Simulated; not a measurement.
# What other settings do to the phonons of NiS2 monolayer (2H)

Which inputs matter for the phonons of NiS2 monolayer (2H), and which break the run?

Program: an electronic-structure code. Level of theory: DFT PBE, scalar-relativistic, plane waves, PAW. Results are calculated unless marked as measured.

Report form: the programs' logs are mostly left out.

### 1. Starting point

The cell holds 3 atoms: 1 Ni and 2 S. Its edges and angles: a = 3.534 Å, b = 3.534 Å, c = 30.000 Å, α = 90.0°, β = 90.0°, γ = 120.0°. Vacuum lies along c.

### 2. Modes at Γ

The cell comes from relaxations at this level that are not shown. The zone centre comes first: it holds the modes that light can see, as far as symmetry allows. No field response is asked, since the mesh shows no gap.

Input file input.yaml:

```yaml
crystal:
  lattice:
    - [3.5342272788, 0.0, 0.0]
    - [-1.7671136394, 3.0607306062, 0.0]
    - [0.0, 0.0, 30.0]
  atoms:
    - { symbol: Ni, position: [0.3333333333, 0.6666666667, 0.3333333333] }
    - { symbol: S, position: [0.6666666667, 0.3333333333, 0.3687095023] }
    - { symbol: S, position: [0.6666666667, 0.3333333333, 0.2979571644] }
  periodic: [true, true, false]
kpoints:
  mp_grid: { grid: [18, 18, 1] }
hamiltonian:
  xc: pbe
scf:
  occupations: { method: methfessel_paxton, width: 0.2 }
output:
  eigenvalues: true
phonons:
  method: dfpt
```

The run is started by

```sh
$ dft run input.yaml --threads 4 --pin off --max-ram 14336MiB --backend cpu --events-out ev --progress --plain --runs-dir out
```

Wall time 83 s (4 threads of Arm Neoverse V2, shared host); peak memory 2.1 GiB.

This run has no spin polarisation, although Ni can carry a moment.

This step gave:

```
gap on the k-mesh                                       : 0 eV
sum-rule residual before enforcement                    : 4.59e-5 eV/Å²
point group                                             : -6m2
area per atom                                           : 3.606 Å²
highest optical mode at the zone centre (no LO-TO term) : 433.9 cm⁻¹
lowest optical zone-centre mode                         : 115.5 cm⁻¹
```

Patterns of degenerate modes are one choice out of their space. Modes at Γ, with each element's share of the kinetic energy:

```tsv
mode	frequency (cm⁻¹)	symmetry	Ni %	S %
1	0.0	acoustic	48	52
2	0.0	acoustic	48	52
3	0.0	acoustic	48	52
4	115.5	A2''	52	48
5	159.3	E'	52	48
6	159.3	E'	52	48
7	165.8	E''	0	100
8	165.8	E''	0	100
9	433.9	A1'	0	100
```

Displacements in mode 4 (115.5 cm⁻¹), the largest set to 1:
```
Ni1  0.00  0.00  1.00
S2   0.00  0.00 -0.92
S3   0.00  0.00 -0.92
```

Displacements in mode 9 (433.9 cm⁻¹), the largest set to 1:
```
Ni1  0.00  0.00  0.00
S2   0.00  0.00  1.00
S3   0.00  0.00 -1.00
```

Before it was imposed, the acoustic sum rule was missed by 4.6e-5 eV/Å². Small misses are needed for a sound result but don't prove that mesh and cutoff are converged. The lowest optical mode is real, 116 cm⁻¹.

### 3. The dispersion

Stability and thermal properties need the whole zone. Linear response on a 6×6×1 q mesh gives force constants as far as a supercell of that size would.

Edit input.yaml of step 2 so:

```diff
@@ -20 +20,10 @@
   method: dfpt
+  qmesh: [6, 6, 1]
+  temperatures: { t_max: 1000, t_step: 50 }
+  qpath:
+    path:
+      - [0.0, 0.0, 0.0]
+      - [0.5, 0.0, 0.0]
+      - [0.33333333, 0.33333333, 0.0]
+      - [0.0, 0.0, 0.0]
+    npoints: 10
```

Elapsed: 18 min, on 4 threads; peak memory 4.2 GiB.

This step gave:

```yaml
sum_rule_residual_before_enforcement: 4.20e-5 eV/Å²
lowest_frequency_on_the_path: 0 cm⁻¹
highest_frequency_on_the_path_or_at_a_solved_wavevector: 434.1 cm⁻¹
mean_frequency: 187.8 cm⁻¹
lowest_mode_on_the_q_mesh_acoustic_modes_at_gamma_apart: 23.06 cm⁻¹
zero_point_energy_per_atom: 34.91 meV
heat_capacity_at_300_k: 22.95 J/(mol atoms K)
vibrational_entropy_at_300_k: 32.98 J/(mol atoms K)
edges_of_the_widest_gap_between_branches_on_path_and_mesh: 269.6, 405.6 cm⁻¹
```

Frequencies (cm⁻¹) solved at each irreducible wavevector; negative means imaginary. Frequencies by wavevector, by row:

```tsv
q in reciprocal lattice units	star	mode 1	mode 2	mode 3	mode 4	mode 5	mode 6	mode 7	mode 8	mode 9
0 0 0	1	0	0	0	115.5	159.3	159.3	165.8	165.8	433.9
0 0.1667 0	6	23.1	49.8	84	133.3	158.7	196.2	201.4	224.7	433.3
0 0.3333 0	6	74.2	74.5	114.9	159.4	176.6	210.7	230.7	267.4	428.6
0 -0.5 0	3	75.6	110.1	120.3	163.5	165.3	228	238.9	268.5	426.2
0.1667 0.1667 0	6	57.2	84.8	97	150.8	171.9	207.2	233.6	253.3	424.6
0.1667 0.3333 0	12	83	100.6	107.3	162.2	171.5	219.5	235.3	268.6	416.9
0.3333 0.3333 0	2	66.3	112.4	117.8	154.4	185	207.4	230.6	266.4	405.6
```

Symmetry leaves 7 wavevectors to solve. The lowest mode among them, the acoustic zeros apart, lies at q = (0, 0.167, 0) and is real, 23.1 cm⁻¹.

### 4. Test: three SCF iterations

The change under test: three SCF iterations. The ground state may not be reached. Against the base run the input also has no q mesh.

input.yaml, the sections that differ from step 3:

```yaml
scf:
  occupations: { method: methfessel_paxton, width: 0.2 }
  max_iter: 3
phonons:
  method: dfpt
# crystal, kpoints, hamiltonian, output: as in step 3
```

Run time: 12 s. Hardware: 4 threads; peak memory 0.81 GiB.

The run stopped without converging, so none of its numbers is a property of the system.

The fault put into the input: too few SCF iterations.

### 5. Test: a typed displacement of 0.0005 Å

The change under test: a typed displacement of 0.0005 Å. A short step drowns in force noise and a long one picks up anharmonic terms. Against the base run the input also has finite displacements, to which this key belongs, in place of linear response, in a 2×2×1 supercell.

input.yaml, the sections that differ from step 4:

```yaml
scf:
  occupations: { method: methfessel_paxton, width: 0.2 }
phonons:
  method: fd
  supercell: [2, 2, 1]
  temperatures: { t_max: 1000, t_step: 50 }
  qpath:
    path:
      - [0.0, 0.0, 0.0]
      - [0.5, 0.0, 0.0]
      - [0.33333333, 0.33333333, 0.0]
      - [0.0, 0.0, 0.0]
    npoints: 10
  amplitude: 0.0005
# crystal, kpoints, hamiltonian, output: as in step 4
```

Wall time 3.5 min (4 threads); peak memory 4.1 GiB; 14 min of CPU time.

This step gave:

| Property | Result |
| --- | --- |
| atoms in the supercell | 12 |
| sum-rule residual before enforcement | 6.65e-4 eV/Å² |
| highest frequency on the path or at a solved wavevector | 433.9 cm⁻¹ |
| mean frequency | 188.1 cm⁻¹ |
| zero-point energy per atom | 34.98 meV |
| heat capacity at 300 K | 22.96 J/(mol atoms K) |
| vibrational entropy at 300 K | 32.30 J/(mol atoms K) |

Patterns of degenerate modes are one choice out of their space. Modes at Γ, with each element's share of the kinetic energy:

```tsv
mode	frequency (cm⁻¹)	symmetry	Ni %	S %
1	0.0	acoustic	48	52
2	0.0	acoustic	48	52
3	0.0	acoustic	48	52
4	115.5	A2''	52	48
5	159.3	E'	52	48
6	159.3	E'	52	48
7	165.8	E''	0	100
8	165.8	E''	0	100
9	433.9	A1'	0	100
```

With finite displacements and a typed displacement of 0.0005 Å in place of linear response, the modes at Γ move by less than 0.1 cm⁻¹.

### 6. What came out

| Property | Result |
| --- | --- |
| highest optical mode at the zone centre (no LO-TO term), base | 434 cm⁻¹ |
| lowest optical zone-centre mode, base | 116 cm⁻¹ |
| highest optical mode at the zone centre (no LO-TO term), a typed displacement of 0.0005 Å | 434 cm⁻¹ |
| lowest optical zone-centre mode, a typed displacement of 0.0005 Å | 116 cm⁻¹ |

What this shows: With three SCF iterations the run did not converge: too few SCF iterations. With finite displacements and a typed displacement of 0.0005 Å in place of linear response, the modes at Γ move by less than 0.1 cm⁻¹. With no gap, or one that is small against the smearing, the frequencies hang on the k mesh and the smearing, most of all near Kohn anomalies. The phonon runs are without spin polarisation, although Ni often carries a moment. In a sheet or slab the interpolated bending branch near Γ is rough, since the rotational sum rule isn't imposed. A phonon run warned that its eigensolver left some bands unconverged in a pass. The starting cell was built on a prototype and not taken from a measurement. These are harmonic frequencies at zero temperature: anharmonic shifts, linewidths and thermal expansion are left out.

[Logs are printed without paths, hosts, clocks, repeated set-up lines and the standing remarks that a program may print on its own settings, such as how far it seeks lower states.]

[Hosts, paths, dates, database ids (printed as entryN), source tags and the programs' standing remarks are cut or masked in the printed files.]
